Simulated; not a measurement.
## The 3-layer 1T-HfS2 (AA) under a gate

How does the 3-layer 1T-HfS2 (AA) take up charge from its gate?

Calculated with an electronic-structure code; plane-wave DFT, PBE-D3(BJ), built-in PAW.

### Step 1. The starting structure

The cell holds 9 atoms: 6 S and 3 Hf. Its edges and angles: a = 3.640 Å, b = 3.640 Å, c = 62.236 Å, α = 90.0°, β = 90.0°, γ = 120.0°. Regions: layer 1: 1T-HfS2, 3 atoms (2 S and 1 Hf); layer 2: 1T-HfS2, 3 atoms (2 S and 1 Hf); layer 3: 1T-HfS2, 3 atoms (2 S and 1 Hf). Vacuum lies along c.

### Step 2. Relaxation

The starting cell is a guess, so the in-plane lattice and the atoms are relaxed first, with the slab cut off from its images along the normal.

The input, input.yaml:

```yaml
crystal:
  lattice:
    - [3.64, 0.0, 0.0]
    - [-1.82, 3.1523324698, 0.0]
    - [0.0, 0.0, 62.2364775752]
  atoms:
    - { symbol: S, position: [0.6666666667, 0.3333333333, 0.3743785141] }
    - { symbol: Hf, position: [0.0, 0.0, 0.4001845954] }
    - { symbol: S, position: [0.3333333333, 0.6666666667, 0.4259906766] }
    - { symbol: S, position: [0.6666666667, 0.3333333333, 0.4741939188] }
    - { symbol: Hf, position: [0.0, 0.0, 0.5] }
    - { symbol: S, position: [0.3333333333, 0.6666666667, 0.5258060812] }
    - { symbol: S, position: [0.6666666667, 0.3333333333, 0.5740093234] }
    - { symbol: Hf, position: [0.0, 0.0, 0.5998154046] }
    - { symbol: S, position: [0.3333333333, 0.6666666667, 0.6256214859] }
  periodic: [true, true, false]
kpoints:
  mp_grid: { grid: [12, 12, 1] }
hamiltonian:
  xc: pbe
  dispersion: d3bj
scf:
  occupations: { method: fermi_dirac, width: 0.05 }
  convergence: { dr2_threshold: 1.0e-09 }
relax:
  f_tol: 0.004
  max_steps: 90
  cell: {}
output:
  write_potential: true
  write_density: true
  volumetric_format: npy
```

Run with:

```
> dft run input.yaml --threads 8 --pin off --max-ram 12288MiB --backend cpu --events-out ev --progress --plain --runs-dir out
```

Numbers of over 12 decimals in the logs are rounded to 6 here.

What it wrote:

```text
Warning: relax.cell: scf.convergence.dr2_threshold = 1e-9 eV is looser than the 1.36938574477e-10 eV advised for a relaxation that steers and ends on the stress (1e-10 eV for each atom of the cell: 9, times the square of relax.cell.stress_2d_tol = 0.05 N/m over 25.6 Å (the atoms' height at the walk's start and 5 Å past either face), 1.950e-2 GPa, over a crystal's default 0.05). What an SCF threshold leaves in a stress goes as its square root, and in the free energy as the threshold itself, and one threshold admits the most on a small cell: [figures from the program's tests cut] Set scf.convergence.dr2_threshold to 1.36938574477e-10 eV or tighter. [rest of the remark cut]
Engine: dft, aarch64-unknown-linux-gnu
Pseudopotentials: kind: paw
Pseudopotential: S, paw, valence charge 6, recommended cutoff 420 eV (normal), S.paw
Pseudopotential: Hf, paw, valence charge 26, recommended cutoff 420 eV (normal), Hf.paw
Functional definition: PBE
  parameter kappa = 0.804
  parameter beta = 0.066725
  exchange = pbe_x(kappa = kappa, mu = beta*pi^2/3)
  correlation = pbe_c(beta = beta)
Crystal: 9 atoms, lattice volume = 714.132 Å³
Basis set: ecut = 420 eV, 13755 PW (Γ), exchange–correlation on 50×50×864 points (8 copies of the dense FFT grid, shifted against one another)
Bands: 69, of which v1, the nominal top of the filled ones, is band 57 counted from 1 (56 counted from 0)
Symmetry: 12 space group operations
Space group: P-3m1 (ITA 164), of the structure as read, at distance tolerance 8.9e-5 Å
k-points: 19 of 144
Non-local potential: S, projectors of the file, l = 0: 2, l = 1: 2, l = 2: 2
Non-local potential: Hf, projectors of the file, l = 0: 3, l = 1: 2, l = 2: 2, l = 3: 3
PAW form: soft (Blöchl's): semilocal exchange-correlation on the pseudo side does not see the compensation charge
PAW one-centre angular grid: S, 110 points (default); XC on 64 Gauss nodes
PAW one-centre angular grid: Hf, 590 points (default); XC on 64 Gauss nodes
Initial density: superposition of atomic densities (neutral atoms: chi_scale 0, normalization atom), corrected by the library's trained network
Initial wavefunctions: pseudopotential atomic-orbital guess
Functional: x = pbe(κ = 0.804, μ = 0.219515), c = pbe(β = 0.066725)
SCF iter   1: F=—  HF=-52592.270451 eV  |F-HF|=—  |Δ(HF+E_count)|=         —  Δρ=7.99e-4  dr2=8.20e-3  ethr=1.77e-3  ⟨swp⟩=10.1  Hψ=6996  notcnv=0  defer=10
preconditioner: auto → Resta (q_TF=auto, 2.009 Å⁻¹)  ε∞=2.3  [insulator: Δε(μ)=0.736 eV  Ē_g=11.520 eV  σ=0.050 eV  W_gap=1.00  n_scr=68 (ndim 8)  ℏωp=13.2 eV  f_vac=0.696  D(μ)=0.00/eV (n_scr^D=0)  ε∞_Penn≈2.3  vacuum switching on, ρ_ref=9.6e-3 e/Å³]
SCF iter   2: F=—  HF=-52592.271556 eV  |F-HF|=—  |Δ(HF+E_count)|=   1.11e-3  Δρ=5.00e-4  dr2=7.58e-3  ethr=7.19e-6  ⟨swp⟩=4.2  Hψ=4214  notcnv=0  defer=58
SCF iter   3: F=—  HF=-52592.271192 eV  |F-HF|=—  |Δ(HF+E_count)|=   3.65e-4  Δρ=3.20e-4  dr2=1.19e-3  ethr=6.65e-6  ⟨swp⟩=2.3  Hψ=1549  notcnv=0  defer=58
SCF iter   4: F=—  HF=-52592.271692 eV  |F-HF|=—  |Δ(HF+E_count)|=   5.00e-4  Δρ=1.49e-4  dr2=1.63e-4  ethr=1.04e-6  ⟨swp⟩=3.0  Hψ=1843  notcnv=0  defer=58
SCF iter   5: F=—  HF=-52592.271890 eV  |F-HF|=—  |Δ(HF+E_count)|=   1.98e-4  Δρ=4.36e-5  dr2=1.35e-5  ethr=1.43e-7  ⟨swp⟩=3.3  Hψ=2572  notcnv=0  defer=58
SCF iter   6: F=—  HF=-52592.272095 eV  |F-HF|=—  |Δ(HF+E_count)|=   2.05e-4  Δρ=1.52e-5  dr2=1.28e-6  ethr=1.18e-8  ⟨swp⟩=2.9  Hψ=2598  notcnv=0  defer=58
SCF iter   7: F=—  HF=-52592.272382 eV  |F-HF|=—  |Δ(HF+E_count)|=   2.87e-4  Δρ=4.80e-6  dr2=1.48e-7  ethr=1.12e-9  ⟨swp⟩=2.9  Hψ=2797  notcnv=0  defer=58
SCF iter   8: F=—  HF=-52592.272382 eV  |F-HF|=—  |Δ(HF+E_count)|=   2.74e-7  Δρ=1.94e-6  dr2=3.82e-8  ethr=1.30e-10  ⟨swp⟩=2.9  Hψ=2992  notcnv=0  defer=58
SCF iter   9: F=—  HF=-52592.272382 eV  |F-HF|=—  |Δ(HF+E_count)|=   6.97e-8  Δρ=7.27e-7  dr2=6.57e-9  ethr=3.35e-11  ⟨swp⟩=3.3  Hψ=2749  notcnv=0  defer=58
SCF iter  10: F=—  HF=-52592.272382 eV  |F-HF|=—  |Δ(HF+E_count)|=   1.06e-8  Δρ=4.05e-7  dr2=1.26e-9  ethr=5.76e-12  ⟨swp⟩=3.1  Hψ=2722  notcnv=0  defer=58
SCF iter  11: F=—  HF=-52592.272382 eV  |F-HF|=—  |Δ(HF+E_count)|=   5.17e-9  Δρ=1.94e-7  dr2=1.14e-9  ethr=1.00e-12  ⟨swp⟩=10.9  Hψ=9861  notcnv=0
SCF iter  12: F=-52592.272382 eV  HF=-52592.272382 eV  |F-HF|=9.17e-10  |Δ(HF+E_count)|=  3.20e-10  Δρ=3.51e-8  dr2=1.23e-11  ethr=1.00e-12  ⟨swp⟩=7.3  Hψ=8766  notcnv=0
SCF 1 converged in 12 iterations: F = -52592.272382 eV  dr2 = 1.23e-11
  greatest PAW one-centre occupation: 0.999 electrons in one spin orbital (limit 2), on the Hf atom at site 7 (counted from 0), in its partial waves of l = 0
relax step   1: F+E_penalty+E_count = -52592.27238235 eV  Δ(F+E_penalty+E_count) = +0.000e0 eV  max|allowed force component| = 1.752e0 eV/Å  Δτ_max = 0.0000 Å  P = -12.619 N/m  Ω = 714.132 Å³  fix = [c, alpha, beta]  reactions: c -0.000 N/m  (12 SCF iters, accepted)
Crystal: 9 atoms, lattice volume = 702.526 Å³
Basis set: ecut = 420 eV, 13551 PW (Γ), exchange–correlation on 50×50×864 points (8 copies of the dense FFT grid, shifted against one another)
Initial density: handed on by an earlier stage of this run
Initial wavefunctions: those handed on with the density
iter 1 solved again at ethr=7.66e-4 eV; its pass at ethr=3.10e-3 eV (dr2=8.74e-1 eV) is discarded
SCF iter   1: F=—  HF=-52593.292933 eV  |F-HF|=—  |Δ(HF+E_count)|=         —  Δρ=6.19e-3  dr2=1.04e0  ethr=7.66e-4  ⟨swp⟩=3.1  Hψ=8049  notcnv=0
eigensolver tolerance schedule calibrated: the retry pair's looser diagonalisation under-reported the residual by θ = 0.16 (0.26/decade); ethr = c·dr2/N_el runs at the constant in force after the calibration composes with the one it found (an armed cap, an earlier calibration), c = 1.4e-2
preconditioner: auto → Resta (q_TF=auto, 2.015 Å⁻¹)  ε∞=2.3  [insulator: Δε(μ)=1.107 eV  Ē_g=11.767 eV  σ=0.050 eV  W_gap=1.00  n_scr=56 (ndim 8)  ℏωp=13.3 eV  f_vac=0.703  D(μ)=0.00/eV (n_scr^D=0)  ε∞_Penn≈2.3  vacuum switching on, ρ_ref=1.0e-2 e/Å³]
SCF iter   2: F=—  HF=-52593.080633 eV  |F-HF|=—  |Δ(HF+E_count)|=   2.12e-1  Δρ=2.69e-3  dr2=9.05e-2  ethr=1.31e-4  ⟨swp⟩=6.1  Hψ=4327  notcnv=0
SCF iter   3: F=—  HF=-52593.057319 eV  |F-HF|=—  |Δ(HF+E_count)|=   2.33e-2  Δρ=1.15e-3  dr2=1.07e-2  ethr=1.14e-5  ⟨swp⟩=3.5  Hψ=3505  notcnv=0  defer=8
SCF iter   4: F=—  HF=-52593.055529 eV  |F-HF|=—  |Δ(HF+E_count)|=   1.79e-3  Δρ=4.49e-4  dr2=2.35e-3  ethr=1.35e-6  ⟨swp⟩=3.2  Hψ=3110  notcnv=0  defer=8
SCF iter   5: F=—  HF=-52593.055196 eV  |F-HF|=—  |Δ(HF+E_count)|=   3.33e-4  Δρ=1.88e-4  dr2=8.01e-4  ethr=2.95e-7  ⟨swp⟩=3.6  Hψ=3164  notcnv=0  defer=8
[...]
SCF iter  11: F=—  HF=-52593.162897 eV  |F-HF|=—  |Δ(HF+E_count)|=   7.64e-9  Δρ=3.42e-7  dr2=1.63e-9  ethr=1.00e-12  ⟨swp⟩=12.3  Hψ=11351  notcnv=0
SCF iter  12: F=—  HF=-52593.162897 eV  |F-HF|=—  |Δ(HF+E_count)|=  6.40e-10  Δρ=1.69e-7  dr2=1.22e-9  ethr=1.00e-12  ⟨swp⟩=10.7  Hψ=9012  notcnv=0
SCF iter  13: F=-52593.162897 eV  HF=-52593.162897 eV  |F-HF|=7.28e-11  |Δ(HF+E_count)|=  7.13e-10  Δρ=6.18e-8  dr2=5.58e-11  ethr=1.00e-12  ⟨swp⟩=9.6  Hψ=8062  notcnv=0
SCF 3 converged in 13 iterations: F = -52593.162897 eV  dr2 = 5.58e-11
relax step   3: F+E_penalty+E_count = -52593.16289719 eV  Δ(F+E_penalty+E_count) = -1.072e-1 eV  max|allowed force component| = 7.369e-2 eV/Å  Δτ_max = 0.1915 Å  P = -0.910 N/m  Ω = 703.965 Å³  energy of the carried Pulay correction = +3.611e-4 eV  fix = [c, alpha, beta]  reactions: c -0.000 N/m  (13 SCF iters, accepted)
[...]
relax step   4: F+E_penalty+E_count = -52593.19105744 eV  Δ(F+E_penalty+E_count) = -2.816e-2 eV  max|allowed force component| = 6.666e-2 eV/Å  Δτ_max = 0.1941 Å  P = -0.165 N/m  Ω = 700.962 Å³  energy of the carried Pulay correction = +4.687e-4 eV  fix = [c, alpha, beta]  reactions: c -0.000 N/m  (12 SCF iters, accepted)
[...]
relax step   5: F+E_penalty+E_count = -52593.19428219 eV  Δ(F+E_penalty+E_count) = -3.225e-3 eV  max|allowed force component| = 2.276e-2 eV/Å  Δτ_max = 0.1394 Å  P = +0.064 N/m  Ω = 701.883 Å³  energy of the carried Pulay correction = +4.356e-4 eV  fix = [c, alpha, beta]  reactions: c +0.000 N/m  (12 SCF iters, accepted)
[...]
relax step   6: F+E_penalty+E_count = -52593.19528857 eV  Δ(F+E_penalty+E_count) = -1.006e-3 eV  max|allowed force component| = 6.139e-3 eV/Å  Δτ_max = 0.0274 Å  P = +0.000 N/m  Ω = 702.371 Å³  energy of the carried Pulay correction = +4.181e-4 eV  fix = [c, alpha, beta]  reactions: c +0.000 N/m  (10 SCF iters, accepted)
[...]
relax step   7: F+E_penalty+E_count = -52593.19546190 eV  Δ(F+E_penalty+E_count) = -1.733e-4 eV  max|allowed force component| = 1.141e-3 eV/Å  Δτ_max = 0.0171 Å  P = -0.008 N/m  Ω = 702.333 Å³  energy of the carried Pulay correction = +4.195e-4 eV  fix = [c, alpha, beta]  reactions: c -0.000 N/m  (10 SCF iters, accepted)
Initial wavefunctions: pseudopotential atomic-orbital guess (no wavefunctions were taken with the density)
iter 1 solved again at ethr=1.15e-7 eV; its pass at ethr=3.10e-3 eV (dr2=1.31e-4 eV) is discarded
SCF iter   1: F=—  HF=-52593.194472 eV  |F-HF|=—  |Δ(HF+E_count)|=         —  Δρ=8.09e-6  dr2=8.26e-8  ethr=1.15e-7  ⟨swp⟩=6.5  Hψ=14589  notcnv=0
SCF iter   2: F=—  HF=-52593.195001 eV  |F-HF|=—  |Δ(HF+E_count)|=   5.30e-4  Δρ=5.30e-6  dr2=8.29e-8  ethr=7.25e-11  ⟨swp⟩=5.0  Hψ=4965  notcnv=0
SCF iter   3: F=—  HF=-52593.195001 eV  |F-HF|=—  |Δ(HF+E_count)|=   7.71e-9  Δρ=2.66e-6  dr2=1.32e-8  ethr=7.25e-11  ⟨swp⟩=2.0  Hψ=2312  notcnv=0
SCF iter   4: F=—  HF=-52593.195002 eV  |F-HF|=—  |Δ(HF+E_count)|=   1.46e-8  Δρ=1.00e-6  dr2=7.42e-9  ethr=1.16e-11  ⟨swp⟩=3.1  Hψ=3066  notcnv=0
SCF iter   5: F=-52593.195002 eV  HF=-52593.195002 eV  |F-HF|=1.16e-10  |Δ(HF+E_count)|=  7.28e-12  Δρ=2.81e-7  dr2=1.95e-10  ethr=1.00e-12  ⟨swp⟩=16.2  Hψ=12721  notcnv=0
SCF 8 converged in 5 iterations: F = -52593.195002 eV  dr2 = 1.95e-10
relax step   8: F+E_penalty+E_count = -52593.19500151 eV  Δ(F+E_penalty+E_count) = +4.604e-4 eV  max|allowed force component| = 1.066e-3 eV/Å  Δτ_max = 0.0000 Å  P = -0.004 N/m  Ω = 702.333 Å³  fix = [c, alpha, beta]  reactions: c -0.000 N/m  stress off target by 4.35e-3 N/m on what of the cell is left free  SCF on the basis re-selected at this cell (its energy is not comparable with the rows above)  (5 SCF iters)
basis re-selected at this cell: Δ(F+E_penalty+E_count) = +4.604e-4 eV, ΔP = +0.003 N/m vs the last step (what re-selecting the basis moved, of the pressure what is left beyond the Pulay correction that the steps carried, after the strain that the cell walked since its last selection, with what the two solves' SCF thresholds leave and, on support functions, any second-order correction that the steps lacked; it is no m [...]
WARN: The output density's exchange-correlation potential varies sharply where the density is thin. Do not read a vacuum level from v_tot or v_xc, or from such a field of the output density. On a cell that repeats whose density bears no net charge and no dipole along the vacuum's axis use v_es (v_loc + v_h of the components); under efield.dipole_correction with no amplitude use v_es + v_field, which holds any externa [...]
SCF converged after 5 iterations
Free energy (F): -52593.195002 eV
Harris-Foulkes:  -52593.195002 eV  (|F-HF|=1.16e-10)
Internal energy: -52593.194999 eV  (E = F + TS)
E sigma→0 (E₀):  -52593.195000 eV
Entropy (-TS):   -0.000002 eV (-0.000 meV/atom)
Fermi energy:    -5.769091 eV
--- Per-component energies (eV) ---
  E_band       = -2369.814082
  E_kinetic    = 1904.318508
  E_local      = -1066779.138095  (includes V_loc(G=0)·N_el)
  E_nonlocal   = -3560.397269
  E_hartree    = 531571.684059
  E_xc         = -1482.763492
  E_vxc        = -1322.994900  (∫ρ·V_xc dr)
  E_paw        = -24382.454723  (= ΣΔE_a)
  E_vpaw       = 4245.028958  (= ΣTr[D̂ρ^β])
  E_aug_tail   = 0.000005  (compensation charges beyond the density's cutoff)
  E_ewald      = 510138.262911
  E_disp       = -2.706904  (pairwise vdW)
  E_smearing   = -0.000002  (= −TS)
  E_closure    = 0.000000  (closes the sum)
  Σ components = -52593.195002   (vs F -52593.195002, Δ=0.00e0)
--- Forces (eV/Å), atoms counted from 1 ---
  atom   1  S      0.00000000    -0.00000000     0.00014947
  atom   2  Hf    -0.00000000     0.00000000     0.00002774
  atom   3  S     -0.00000000     0.00000000    -0.00085695
  atom   4  S      0.00000000    -0.00000000     0.00106588
  atom   5  Hf     0.00000000     0.00000000     0.00000000
  atom   6  S     -0.00000000     0.00000000    -0.00106588
  atom   7  S      0.00000000    -0.00000000     0.00085695
  atom   8  Hf     0.00000000    -0.00000000    -0.00002774
  atom   9  S     -0.00000000     0.00000000    -0.00014947
  max |Σ_I F_I| component: 5.78e-19 eV/Å
--- 2D stress c σ (N/m, compression-positive) ---
       -0.004352       0.000000       0.000000
       -0.000000      -0.004352       0.000000
        0.000000       0.000000      -0.000000
  P = ½ c Tr σ = -0.0044 N/m
--- Band table (eV; the first three rows and the last of 19) ---
  k-point 0: bands = [... 53 lower, -6.3549, -6.3549, -6.3079, -6.3079, -4.3118, -4.3118, -4.2826, -4.2826, ... 8 higher]
  k-point 1: bands = [... 53 lower, -6.6498, -6.5584, -6.5007, -6.3975, -4.2938, -4.2598, -4.2434, -4.0578, ... 8 higher]
  k-point 2: bands = [... 53 lower, -6.9433, -6.8747, -6.8093, -6.4379, -4.4552, -4.4294, -4.4206, -3.5236, ... 8 higher]
  k-point 18: bands = [... 53 lower, -8.1865, -8.1264, -8.1264, -7.9729, -3.5971, -3.5066, -3.4417, -2.8982, ... 8 higher]
  the weakly bound empty levels are not read free of the cell's end (no_gap_told)
--- Relaxed structure (7 steps of the walk, 7 accepted, 1 SCFs on fresh bases) ---
  F+E_penalty+E_count = -52593.19500151 eV   max|allowed force component| = 1.066e-3 eV/Å   (the final SCF, on the basis selected at the relaxed cell)
  cell:  # Å, volume = 702.3327 Å³
    - [3.609804, 0, 0]
    - [-1.804902, 3.126182, 0]
    - [0, 0, 62.2364775752]
  atoms:
    - { symbol: S, position: [0.666667, 0.333333, 0.383721] }
    - { symbol: Hf, position: [-4.414471117776925e-18, 0, 0.407161] }
    - { symbol: S, position: [0.333333, 0.666667, 0.430548] }
    - { symbol: S, position: [0.666667, 0.333333, 0.476623] }
    - { symbol: Hf, position: [0, 0, 0.500000] }
    - { symbol: S, position: [0.333333, 0.666667, 0.523377] }
    - { symbol: S, position: [0.666667, 0.333333, 0.569452] }
    - { symbol: Hf, position: [4.414471117776923e-18, 0, 0.592839] }
    - { symbol: S, position: [0.333333, 0.666667, 0.616279] }
```

It took 74 s on 8 threads of Arm Neoverse V2, shared host; peak memory 2.6 GiB.

The steps of the relaxation:

```csv
step,energy less that of the first step (eV),largest force component (eV/Å),volume (Å³)
1,0.0000,1.7523,714.13
2,-0.7833,0.6131,702.53
3,-0.8905,0.0737,703.96
4,-0.9187,0.0667,700.96
5,-0.9219,0.0228,701.88
6,-0.9229,0.0061,702.37
7,-0.9231,0.0011,702.33
8*,-0.9226,0.0011,702.33
```

Relaxation steps marked * repeat the geometry before them on a plane-wave basis chosen anew for their cell, so energy and pressure can jump there.

Forces are held to the 12 operations that the run works with; a distortion that breaks them can't arise in this run.

```csv
cell as run,before,after,change
a (Å),3.640,3.610,-0.8 %
b (Å),3.640,3.610,-0.8 %
```

The atoms that moved most (Å, along periodic axes as changes of fractional coordinates times the final cell, across vacuum about the mean position):

```csv
atom,dx,dy,dz,length
S9,0.000,0.000,-0.581,0.581
S1,0.000,0.000,0.581,0.581
Hf8,0.000,0.000,-0.434,0.434
Hf2,0.000,0.000,0.434,0.434
S7,0.000,0.000,-0.284,0.284
S3,0.000,0.000,0.284,0.284
S4,0.000,0.000,0.151,0.151
S6,0.000,0.000,-0.151,0.151
```

The lattice constant a goes from 3.640 to 3.610 Å.

[end of part 1 of 3]

[Logs are printed without paths, hosts, clocks, repeated set-up lines and the standing remarks that a program may print on its own settings, such as how far it seeks lower states.]

[Hosts, paths, dates, database ids (printed as entryN), source tags and the programs' standing remarks are cut or masked in the printed files.]

[Maps of the electrostatic potential energy from the program leave out the sawtooth potential of an applied field or a dipole correction, so their vacuum need not be flat; planar profiles and work functions include it.]
